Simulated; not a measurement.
# Sb (honeycomb multilayer): band gap by G0W0 on PBE

Wanted: the gap of Sb (honeycomb multilayer) with a many-body correction, and the time that it takes.

Program: an electronic-structure code. Level of theory: PBE, then G0W0 on it, plane waves, PAW. Results are calculated unless marked as measured.

Most raw output is cut from this account.

## 1. The structure

The cell holds 4 atoms: 4 Sb. Its edges and angles: a = 4.078 Å, b = 4.078 Å, c = 37.800 Å, α = 90.0°, β = 90.0°, γ = 120.0°. Regions: layer 1 (Sb-hc), 2 atoms (2 Sb); layer 2 (Sb-hc), 2 atoms (2 Sb). Vacuum lies along c.

The structure was relaxed with PBE-D3(BJ). The runs that relaxed it are not among those shown. Spin-orbit coupling is left out unless a step names it. The Coulomb interaction is cut off across the vacuum.

## 2. The PBE band structure

Levels along a band path and on the mesh show where this functional puts the band edges.

This step: DFT, PBE, plane waves, PAW; PAW set soft_1.

input.yaml reads:

```yaml
crystal:
  lattice:
    - [4.078463948, 0.0, 0.0]
    - [-2.039231974, 3.5320533874, 0.0]
    - [0.0, 0.0, 37.8]
  atoms:
    - { symbol: Sb, position: [0.3333333333, 0.6666666667, 0.4468740392] }
    - { symbol: Sb, position: [0.6666666667, 0.3333333333, 0.4033444523] }
    - { symbol: Sb, position: [0.6666666667, 0.3333333333, 0.5966555477] }
    - { symbol: Sb, position: [0.3333333333, 0.6666666667, 0.5531259608] }
  periodic: [true, true, false]
kpoints:
  mp_grid: { grid: [6, 6, 1] }
  band_path:
    path:
      - [0, 0, 0]
      - [0.5, 0, 0]
      - [0.3333333333333, 0.3333333333333, 0]
      - [0, 0, 0]
    npoints: 10
hamiltonian:
  xc: pbe
  pseudopotentials: { kind: paw, paw: { folder: soft_1 } }
scf:
  occupations: { method: fermi_dirac, width: 0.02 }
  n_extra_bands: 5
output:
  eigenvalues: true
  write_density: true
  write_potential: true
  elf: true
  volumetric_format: npy
```

Command:

```bash
> dft run input.yaml --threads 4 --pin off --max-ram 17510MiB --backend cpu --events-out ev --progress --plain --runs-dir out
```

Elapsed: 9.4 s, on 4 threads of Arm Neoverse V1, shared host; peak memory 0.9 GiB; 36 s of CPU time.

Numbers from this step:

```yaml
filled_bands: 30
gap: 0.9153 eV
valence_top_at: Γ
conduction_bottom_at: k = (0.000, 0.333, 0.000)
least_direct_gap: 1.352 eV
cell_height: 37.8 Å
thickness_between_outer_atoms: 7.307 Å
ionisation_potential_top_face: 4.716 eV
electron_affinity_top_face: 3.801 eV
```

Over mesh and path the gap is 0.915 eV, from k = Γ to k = (0.000, 0.333, 0.000). The least direct gap found is 1.352 eV, at k = (0.250, 0.000, 0.000). The program's warnings for this run: xc potential rough in thin density.

Electronic bands along the path, in eV, zero at the top of the highest nominally filled band:

```csv
point,band 27,band 28,band 29,band 30,band 31,band 32,band 33,band 34
Γ,-0.05,-0.05,0.00,0.00,1.50,1.95,2.70,2.70
halfway,-1.12,-1.03,-0.98,-0.26,1.09,1.53,3.21,3.34
M,-1.91,-1.66,-1.60,-1.38,1.38,1.77,1.85,2.84
halfway,-2.42,-2.11,-1.86,-1.36,1.60,2.17,2.62,2.80
K,-2.36,-2.02,-1.88,-1.59,1.09,1.56,3.05,3.06
halfway,-1.98,-1.91,-1.06,-0.25,1.85,2.41,2.53,2.83
Γ,-0.05,-0.05,0.00,0.00,1.50,1.95,2.70,2.70
```

Valence density in the ca plane at fractional y = 0.333, with atoms of Sb within 0.2 Å of it. It is the smooth field of the valence electrons, not physical close to the nuclei.

Ten steps, logarithmic in the rise over the least value, from '0' (0 e/Å³) to '9' (13 e/Å³), each cell a mean:
```
00000001123322111000000001122233210000000000
00000001346542110000000001123466421000000000
00000012479863210000000000123799632100000000
00000012589973210000000000124899742100000000
00000012478863210000000000123688632000000000
00000001245532110000000001122455421000000000
00000000122222211000000011122222210000000000
00000000011112221100000011222111100000000000
00000000000111222110000112221110000000000000
00000000001111222100000112221110000000000000
00000000011112221100000011222111100000000000
```
Columns run along c (16.0 Å, from fractional 0.31 to 0.73 of the cell), rows up along a (4.1 Å). Atoms in or near the plane, at fractional coordinates: Sb at (0.40, 0.67), Sb at (0.60, 0.67).

Electrostatic potential energy in the ca plane at fractional y = 0.333, with atoms of Sb within 0.2 Å of it. With pseudopotentials it is smooth inside the atoms' cores, unlike the true potential.

Ten even steps from '0' (-44 eV) to '9' (0 eV), each cell a mean:
```
99999999876678999999999999988766789999999999
99999998631137899999999999986311379999999999
99999998400005899999999999984000058999999999
99999997300004899999999999983000048999999999
99999998400015899999999999984000158999999999
99999999742247899999999999987422479999999999
99999999877788899999999999988777899999999999
99999999999998888999999998888999999999999999
99999999999998878899999988788999999999999999
99999999999998878899999988788999999999999999
99999999998888888999999998888888999999999999
```
Columns run along c (16.0 Å, from fractional 0.31 to 0.73 of the cell; values clipped at the 3rd and 97th percentile), rows up along a (4.1 Å). Atoms in or near the plane, at fractional coordinates: Sb at (0.40, 0.67), Sb at (0.60, 0.67).

## 3. G0W0 on the 3×3×1 mesh

G0W0 replaces the xc potential by a self-energy built once from the orbitals of the start. Levels are corrected in the window of bands that the input names, at points of the mesh.

This step: G0W0 on PBE, plane waves, PAW; PAW set soft_1.

input.yaml, the sections that differ from step 2:

```yaml
kpoints:
  mp_grid: { grid: [3, 3, 1] }
scf:
  occupations: { method: fixed }
  convergence: { dr2_threshold: 1.0e-10 }
gw:
  n_empty_bands: 647
  ecut_chi: 65.0
  qp_bands: [v2, c2]
  qp_kpoints: band_edges
  screening: { model: contour_deformation }
# crystal, hamiltonian: as in step 2
# output: removed
```

Run time: 3.9 min. Hardware: 4 threads; peak memory 6.6 GiB; 15 min of CPU time.

This step gave:

* bands summed: 677
* plane waves in the screening matrix: 667
* q-points in the mesh: 9
* G0W0 gap over the corrected points: 1.104 eV
* k of the valence top: 0, 0, 0
* k of the conduction bottom: 0, 0.3333, 0
* starting gap on the mesh: 0.8917 eV
* Z at the valence top: 0.7169
* Z at the conduction bottom: 0.7327
* least direct G0W0 gap over the corrected points: 1.732 eV

Over all 3 irreducible mesh points the G0W0 gap is 1.104 eV, from k = Γ to k = (0.000, 0.333, 0.000). The PBE gap of this run on the mesh is 0.892 eV. The two states that bound the G0W0 gap lie that far apart at the start, so the correction of the gap is 1.104 − 0.892 = +0.212 eV. The start of this run differs from the step before in mesh (6×6×1 and 3×3×1).

Labels follow the order of the start: v1 is the top filled band, c1 the lowest empty one; levels that stay degenerate share a row, the window can cut a multiplet, doubted levels are not marked in this list, bands outside the window were not corrected, and the list may be a part of the corrected levels. Levels before and after the correction, in eV, zero at the valence-band top of each column:

```csv
,conduction bottom,valence top
Kohn-Sham,0.89,0.00
G0W0,1.10,0.00
```

```csv
,level,occupation,energy (eV)
Kohn-Sham,Γ v2-v1,2,0.000
Kohn-Sham,Γ c1,0,1.480
Kohn-Sham,Γ c2,0,1.929
Kohn-Sham,(0 0.333 0) v2,2,-1.318
Kohn-Sham,(0 0.333 0) v1,2,-0.691
Kohn-Sham,(0 0.333 0) c1,0,0.892
Kohn-Sham,(0 0.333 0) c2,0,1.495
G0W0,Γ v2-v1,2,0.000
G0W0,Γ c1,0,1.891
G0W0,Γ c2,0,2.465
G0W0,(0 0.333 0) v2,2,-1.373
G0W0,(0 0.333 0) v1,2,-0.628
G0W0,(0 0.333 0) c1,0,1.104
G0W0,(0 0.333 0) c2,0,1.810
```

The parts of the quasiparticle energy for the two states that bound the G0W0 gap, in eV on the run's own scale (QP = start + Σx + Σc − Vxc, with Σc at the quasiparticle energy):

```csv
edge,k,band,start,Σx,Σc,Vxc,Z,QP
valence top,Γ,29,−4.521,−15.369,1.295,−13.848,0.717,−4.747
conduction bottom,"(0.000, 0.333, 0.000)",31,−3.630,−7.242,−3.273,−10.501,0.733,−3.643
```

## 4. Spin-orbit coupling in PBE

This run has two-component orbitals with spin-orbit coupling.

This step: DFT, PBE with spin-orbit coupling, plane waves, PAW; PAW set soft_1.

input.yaml reads:

```yaml
crystal:
  lattice:
    - [4.078463948, 0.0, 0.0]
    - [-2.039231974, 3.5320533874, 0.0]
    - [0.0, 0.0, 37.8]
  atoms:
    - { symbol: Sb, position: [0.3333333333, 0.6666666667, 0.4468740392] }
    - { symbol: Sb, position: [0.6666666667, 0.3333333333, 0.4033444523] }
    - { symbol: Sb, position: [0.6666666667, 0.3333333333, 0.5966555477] }
    - { symbol: Sb, position: [0.3333333333, 0.6666666667, 0.5531259608] }
  periodic: [true, true, false]
kpoints:
  mp_grid: { grid: [6, 6, 1] }
  band_path:
    path:
      - [0.0, 0.0, 0.0]
      - [0.5, 0.0, 0.0]
      - [0.3333333333, 0.3333333333, 0.0]
      - [0.0, 0.3333333333, 0.0]
      - [0.25, 0.0, 0.0]
    npoints: 1
hamiltonian:
  xc: pbe
  pseudopotentials: { kind: paw_fr, paw: { folder: soft_1 } }
scf:
  occupations: { method: fermi_dirac, width: 0.02 }
  n_extra_bands: 10
magnetization:
  noncollinear: true
  spin_orbit: true
output:
  eigenvalues: true
  write_density: true
  write_potential: true
  elf: true
  volumetric_format: npy
```

Wall time 37 s (4 threads); peak memory 2.6 GiB; 2.4 min of CPU time.

This step gave:

```
gap                             : 0.6440 eV
valence top at                  : Γ
conduction bottom at            : k = (0.000, 0.333, 0.000)
least direct gap                : 1.180 eV
cell height                     : 37.8 Å
thickness between outer atoms   : 7.307 Å
ionisation potential (top face) : 4.441 eV
electron affinity (top face)    : 3.797 eV
```

Over mesh and listed points the gap is 0.644 eV, from k = Γ to k = (0.000, 0.333, 0.000). The least direct gap found is 1.180 eV, at k = Γ. PBE+SOC against PBE: 0.644 − 0.915 = −0.271 eV, with the same mesh, set of files (read in its fully relativistic form for the spin-orbit run) and cutoff, and both edges at the same k points. The spin-orbit run sees mesh and listed points alone, so its gap is an upper bound: the coupling can move an edge off these points, the more so as this crystal has no centre of inversion, and the change over the zone, its sign included where it is small, is not known. The program's warnings for this run: xc potential rough in thin density.

## 5. The runs together

Each gap is the least one over the points named; times are wall times on shared hosts, not benchmarks. A G0W0 time includes the run's own self-consistent start. Runs with listed points see these and the mesh alone, so an edge that moves elsewhere is missed. Rows marked * are further runs, not shown as steps, whose inputs differ from the G0W0 step on the same start in the columns given; solver thresholds can differ too.

```csv
level,mesh,"files, cutoff","bands summed, screening",points,gap (eV),valence top,conduction bottom,least direct gap (eV),time
PBE,6×6×1,"soft_1 PAW, 420 eV",-,mesh and path,0.915,Γ,"(0.000, 0.333, 0.000)",1.352,9.4 s
PBE+SOC,6×6×1,"soft_1 PAW, 420 eV",-,mesh and listed points,0.644,Γ,"(0.000, 0.333, 0.000)",1.180,37 s
G0W0@PBE*,3×3×1,"soft_1 PAW, 420 eV","297, 36 eV",all 3 irreducible mesh points,0.929,Γ,"(0.000, 0.333, 0.000)",1.616,43 s
G0W0@PBE,3×3×1,"soft_1 PAW, 420 eV","677, 65 eV",all 3 irreducible mesh points,1.104,Γ,"(0.000, 0.333, 0.000)",1.732,3.9 min
```

## 6. Results

| Quantity | Value |
| --- | --- |
| PBE gap over mesh and path | 0.915 eV, from k = Γ to k = (0.000, 0.333, 0.000) |
| G0W0@PBE gap over all 3 irreducible mesh points | 1.104 eV, from k = Γ to k = (0.000, 0.333, 0.000) |
| PBE+SOC gap over mesh and listed points | 0.644 eV |
| GW settings | 3×3×1 mesh, 647 empty bands, screening to 65 eV, PAW set soft_1 files |
| known limits | finite bands, screening cutoff and k mesh; no spin-orbit coupling in G0W0; screening cutoff under 40 eV in some runs |

**Reading.** Over all 3 irreducible mesh points the G0W0 gap is 1.104 eV, from k = Γ to k = (0.000, 0.333, 0.000). The PBE gap of this run on the mesh is 0.892 eV. The two states that bound the G0W0 gap lie that far apart at the start, so the correction of the gap is 1.104 − 0.892 = +0.212 eV. The valence state moves by −4.747 − (−4.521) = −0.226 eV and the conduction state by −3.643 − (−3.630) = −0.013 eV, on the run's own scale; with 297 bands the edge states move by +0.129 and +0.166 eV, so the split between the edges depends on the bands and cutoff. Both edges that PBE shows over mesh and path lie at k points where levels were corrected. Levels at other points were not corrected, so a lower G0W0 gap elsewhere in the zone is not ruled out. From 297 bands and 36 eV to 677 bands and 65 eV the gap moves by 1.104 − 0.929 = +0.175 eV; bands and screening cutoff rise together, so their parts are not told apart. Two runs can't test a law of convergence, so the limit is not known. PBE+SOC against PBE: 0.644 − 0.915 = −0.271 eV, with the same mesh, set of files (read in its fully relativistic form for the spin-orbit run) and cutoff, and both edges at the same k points. The spin-orbit run sees mesh and listed points alone, so its gap is an upper bound: the coupling can move an edge off these points, the more so as this crystal has no centre of inversion, and the change over the zone, its sign included where it is small, is not known. What spin-orbit coupling does to the G0W0 levels was not computed, so no sum with the G0W0 gap is formed. The G0W0 runs are scalar-relativistic. No pair of G0W0 runs that differ in the mesh alone is shown (3×3×1 is a supercell whose nearest images lie 12 Å apart), so the error from the mesh is not known here. G0W0 is shown with one set of atomic data (soft_1 PAW), so the error from the files is not known here. A screening cutoff under 40 eV is crude: G0W0@PBE with 297 bands at 36 eV.

[Paths, hosts, dates, memory and timing lines, banners, echoed tables and standing remarks are left out of the program output.]

[Logs are printed without paths, hosts, clocks, repeated set-up lines and the standing remarks that a program may print on its own settings, such as how far it seeks lower states.]

[Runs of the session that timed out or met a known fault of the program may be left out.]

[Cells called generated may have been cut or substituted from an entry of the Crystallography Open Database or the Materials Project.]

[Hosts, paths, dates, database ids (printed as entryN), source tags and the programs' standing remarks are cut or masked in the printed files.]
